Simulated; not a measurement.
# Random alloy of the zinc-blende GaP-GaAs line, x = 0.75 (64 atoms): from LDA to hybrid functionals, part 2 of 2

What does exact exchange change in random alloy of the zinc-blende GaP-GaAs line, x = 0.75 (64 atoms)?

Kohn-Sham DFT, PBE, PAW (set soft_2), plane waves.

The cell: 32 Ga, 8 P and 24 As. The host structure and its lattice constant were typed by rule, without a check against the phase diagram. Sampling is at Γ alone, for a cell whose shortest periodic width is 11 Å.

So far. Step 5 (Functional LDA): Forces differ from the reference by 29 meV/Å r.m.s., 9.4 % of their size; the pressure by -4.8 GPa and the gap by -0.23 eV. Step 6 (Functional PBEsol): Forces differ from the reference by 16 meV/Å r.m.s., 5.0 % of their size; the pressure by -2.8 GPa and the gap by -0.076 eV.

**8. What the reference run shows (continued)**

Valence density in the ac plane at fractional y = 0.122, with atoms of P and As within 0.2 Å of it. It is the smooth field of the valence electrons, not physical close to the nuclei.

Ten steps, logarithmic in the rise over the least value, from '0' (0 e/Å³) to '9' (24 e/Å³), each cell a mean:
```
00000000011111110000000001112111
00000000012222210000000011355421
00000000122112210000000012599731
00000000122212210000000012488631
00000000012222110000000011234321
00000000001111100000000001111110
01111111000000000112211100000000
11222221000000000135642100000000
12210221000000001248984100000000
12221221000000001247873100000000
01222211000000000123332100000000
00111100000000000011111000000000
00000000011111110000000001111111
00000000113554210000000011355421
00000000125997310000000012589731
00000000125886310000000012488631
00000000112332110000000011233221
00000000011111100000000001111110
01111110000000000112211100000000
01222221000000001135642100000000
12211221000000001259973100000000
12221221000000001247863100000000
11222211000000000123321100000000
01111110000000000011111000000000
```
Columns run along a (11.4 Å), rows up along c (11.4 Å). Atoms in or near the plane, at fractional coordinates: P at (0.12, 0.12), As at (0.37, 0.37), P at (0.12, 0.63), P at (0.38, 0.87), As at (0.63, 0.13), As at (0.88, 0.37), As at (0.63, 0.63), As at (0.87, 0.87).

Mean Löwdin charges: As -0.04, Ga +0.08, P -0.06 e. Charges this small depend on the projection, at times even in sign. The largest share in the top eV of filled states is As p (63 % of the projected weight), and in the lowest eV of empty states Ga s (40 % of the projected weight).

**9. Structure statistics**

These statistics describe the geometry on which the runs were made.

Density 4.82 g/cm³, 23.03 Å³ an atom.

g(r), total and by pair (bins of 0.2 Å):

```
r (Å)  total  Ga-Ga  Ga-As   Ga-P  As-As   As-P    P-P
 2.30   0.10   0.00   0.27   0.00   0.00   0.00   0.00
 2.50   5.95   0.00  11.81  12.07   0.00   0.00   0.00
 2.70   0.00   0.00   0.00   0.00   0.00   0.00   0.00
 2.90   0.00   0.00   0.00   0.00   0.00   0.00   0.00
 3.10   0.00   0.00   0.00   0.00   0.00   0.00   0.00
 3.30   0.00   0.00   0.00   0.00   0.00   0.00   0.00
 3.50   0.00   0.00   0.00   0.00   0.00   0.00   0.00
 3.70   0.00   0.00   0.00   0.00   0.00   0.00   0.00
 3.90   1.34   2.68   0.00   0.00   2.45   3.48   0.00
 4.10   5.45  10.90   0.00   0.00  10.85  10.85  11.25
 4.30   0.00   0.00   0.00   0.00   0.00   0.00   0.00
 4.50   0.00   0.00   0.00   0.00   0.00   0.00   0.00
 4.70   4.93   0.00   9.86   9.88   0.00   0.00   0.00
 4.90   0.01   0.00   0.03   0.00   0.00   0.00   0.00
 5.10   0.00   0.00   0.00   0.00   0.00   0.00   0.00
 5.30   0.00   0.00   0.00   0.00   0.00   0.00   0.00
 5.50   0.00   0.00   0.00   0.00   0.00   0.00   0.00
 5.70   1.70   3.40   0.00   0.00   3.40   3.40   3.41
 5.90   0.00   0.00   0.00   0.00   0.00   0.00   0.00
 6.10   1.43   0.00   2.88   2.77   0.00   0.00   0.00
 6.30   1.43   0.00   2.83   2.95   0.00   0.00   0.00
 6.50   0.00   0.00   0.00   0.00   0.00   0.00   0.00
 6.70   0.00   0.00   0.00   0.00   0.00   0.00   0.00
 6.90   4.04   8.12   0.00   0.00   8.29   7.51   8.70
 7.10   0.49   0.93   0.00   0.00   0.82   1.30   1.11
 7.30   1.72   0.00   3.48   3.25   0.00   0.00   0.00
 7.50   0.97   0.00   1.89   2.12   0.00   0.00   0.00
 7.70   0.00   0.00   0.00   0.00   0.00   0.00   0.00
```

Bonds by pair of elements; cutoffs follow the first minimum of g(r), held within bounds set by covalent radii, and pairs that aren't listed don't count as bonded:

```
pair A-B  cutoff (Å)  bonds  mean length (Å)  spread (Å)  shortest (Å)  B about A  A about B
   Ga-As        2.93     96             2.46       0.028          2.37          3          4
    Ga-P        2.93     32             2.46       0.023          2.43          1          4
```

How many atoms have how many bonded neighbours:

```
element  mean   4
     As     4  24
     Ga     4  32
      P     4   8
```

Rings of the network by King's shortest-path rule, up to 12 atoms, one path for each pair of neighbours; H, halogens, alkali and alkaline-earth atoms are left out, and the last column divides by all other atoms, bonded or not:

```
ring size (atoms)  rings  per network atom
                6    126              1.97
```

For some of the pairs, g(r) has its first main peak near 4.02 Å (Ga-Ga), 2.46 Å (Ga-As), 2.47 Å (Ga-P), 4.03 Å (As-As), 4.02 Å (As-P) and 4.04 Å (P-P). With the cutoffs above, all As atoms have 4, all Ga atoms have 4 and all P atoms have 4 bonded neighbours. All rings counted have 6 atoms.

The surroundings of Ga23, which bears the longest force, nearest first, numbered as they follow in the input and with coordinates relative to it.

```
atom      x      y      z  distance (Å)  bonds  Löwdin charge (e)     Fx     Fy  Fz (eV/Å)
Ga23   0.00   0.00   0.00          0.00      4               0.09  -0.13  -0.81      -0.76
As24   1.37   1.36   1.37          2.37      4              -0.04   0.57   0.47       0.50
 P30   1.41  -1.45  -1.44          2.48      4              -0.06  -0.10   0.02      -0.08
As18  -1.45  -1.48   1.37          2.48      4              -0.04   0.08   0.44       0.09
As28  -1.45   1.40  -1.46          2.48      4              -0.03   0.21  -0.24       0.02
 Ga5  -0.03   2.81   2.82          3.98      4               0.09  -0.75   0.04      -0.38
Ga33   2.82   2.82  -0.06          3.98      4               0.09  -0.37   0.32      -0.13
 Ga1  -2.84   2.80  -0.05          3.99      4               0.08  -0.15   0.57       0.30
```

The column of bonds counts only the pairs Ga-As within 2.93 Å, Ga-P within 2.93 Å; other neighbours, such as metal atoms beside each other in a compound, aren't counted, and periodic images can show an atom twice.

**10. Results**

```json
{
  "free energy per atom": "-3807.2823 eV/atom",
  "density": "4.819 g/cm³",
  "pressure": "0.09462 GPa",
  "r.m.s. force component": "0.3119 eV/Å",
  "gap (highest filled to lowest empty level)": "0.436 eV",
  "wall time of the 5 DFT runs": "7.8 min"
}
```

**Reading.** In order of size, the gap is 0.201 eV (LDA), 0.360 eV (PBEsol), 0.436 eV (PBE), 0.923 eV (r2SCAN) and 1.38 eV (HSE06). Among the changes of functional, dispersion, potentials or spin set against this reference, functional LDA moves the forces most, by 29 meV/Å r.m.s. (9.4 %). The gap changes by +0.94 eV with HSE06.

Between filled and empty levels lie 0.436 eV at Γ alone; the mesh holds the band edges only if they fold onto it, so the gap at this level can be narrower or closed, while semilocal functionals tend to narrow gaps against experiment. With the cutoffs above, all As atoms have 4, all Ga atoms have 4 and all P atoms have 4 bonded neighbours.

Caveats: The geometry was built by rule, was displaced at random and isn't relaxed at this level: its force components are 0.31 eV/Å r.m.s.

Measured cost of this study's runs, whether or not they are used above (SCF and DOS, Ga4As3P, 64 atoms, k-mesh 1×1×1), all on 4 threads of Intel Xeon Platinum 8375C at 2.90GHz (Ice Lake), shared host:

| level | cutoff | wall time |
| --- | --- | --- |
| PBE | 420 eV | 20 s |
| HSE06 | 420 eV | 6.2 min |
| r2SCAN | 500 eV | 47 s |
| LDA | 420 eV | 16 s |
| PBEsol | 420 eV | 16 s |

[Logs are printed without paths, hosts, clocks, repeated set-up lines and the standing remarks that a program may print on its own settings, such as how far it seeks lower states.]

[Hosts, paths, dates, database ids (printed as entryN), source tags and the programs' standing remarks are cut or masked in the printed files.]
